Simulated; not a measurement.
Entries from a set of simulations; values are calculated unless marked as measured.

```json
{"subject": "Surface bands of Ge(111)-(1x1)-Au, top site, H below", "lattice_ang": [[4.0022, 0.0, 0.0], [-2.0011, 3.466, 0.0], [0.0, 0.0, 35.9482]], "atoms": [["H", 1.0, 1.0, 0.249], ["Ge", 0.0, 0.0, 0.2921], ["Ge", 0.6667, 0.3333, 0.3148], ["Ge", 0.6667, 0.3333, 0.383], ["Ge", 0.3333, 0.6667, 0.4057], ["Ge", 0.3333, 0.6667, 0.4734], ["Ge", 1.0, 1.0, 0.4956], ["Ge", 1.0, 1.0, 0.5634], ["Ge", 0.6667, 0.3333, 0.5857], ["Ge", 0.6667, 0.3333, 0.6537], ["Ge", 0.3333, 0.6667, 0.6746], ["Au", 0.3333, 0.6667, 0.7394]], "method": "plane-wave DFT, LDA, built-in PAW (and 2 further levels or steps)", "program": "unnamed code", "settings_of_one_run": "cutoff 420 eV, 12×12×1 k-mesh, smearing width 0.05 eV, surface Ge(111)-(1x1)-Au, top site, H below, PAW set soft 2", "cost": "5 runs, 20 min in all on 4 threads of Intel Xeon Platinum 8375C at 2.90GHz (Ice Lake), shared host (the runs of this entry)", "notes": "The program’s warnings: xc potential rough in thin density. Semilocal functionals give gaps that are too small, and confinement in a thin slab widens them. The in-plane lattice is held at a typed value, so part of the relaxation answers the strain against the functional’s own lattice constant. Image-potential states are missing at this level, since the potential falls off too fast in the vacuum.", "results": {"ionisation_energy_upper_face_without_spin_orbit_coupling": "4.42 eV", "electron_affinity_upper_face_without_spin_orbit_coupling": "4.26 eV", "ionisation_energy_upper_face_with_spin_orbit_coupling": "3.94 eV", "electron_affinity_upper_face_with_spin_orbit_coupling": "3.76 eV", "gap_without_spin_orbit_coupling": "0.153 eV", "gap_with_spin_orbit_coupling": "0.181 eV", "largest_split_over_2k_that_stays_linear_in_k": "0.210 eV Å", "surface_weighted_level_nearest_the_fermi_level_at_the_zone_centre": "-2.72 eV", "surface_weighted_level_nearest_the_fermi_level_at_k": "-1.22 eV", "surface_weighted_level_nearest_the_fermi_level_at_m": "-1.22 eV"}}
```

[Logs are printed without paths, hosts, clocks, repeated set-up lines and the standing remarks that a program may print on its own settings, such as how far it seeks lower states.]

[Hosts, paths, dates, database ids (printed as entryN), source tags and the programs' standing remarks are cut or masked in the printed files.]

[Maps of the electrostatic potential energy from the program leave out the sawtooth potential of an applied field or a dipole correction, so their vacuum need not be flat; planar profiles and work functions include it.]
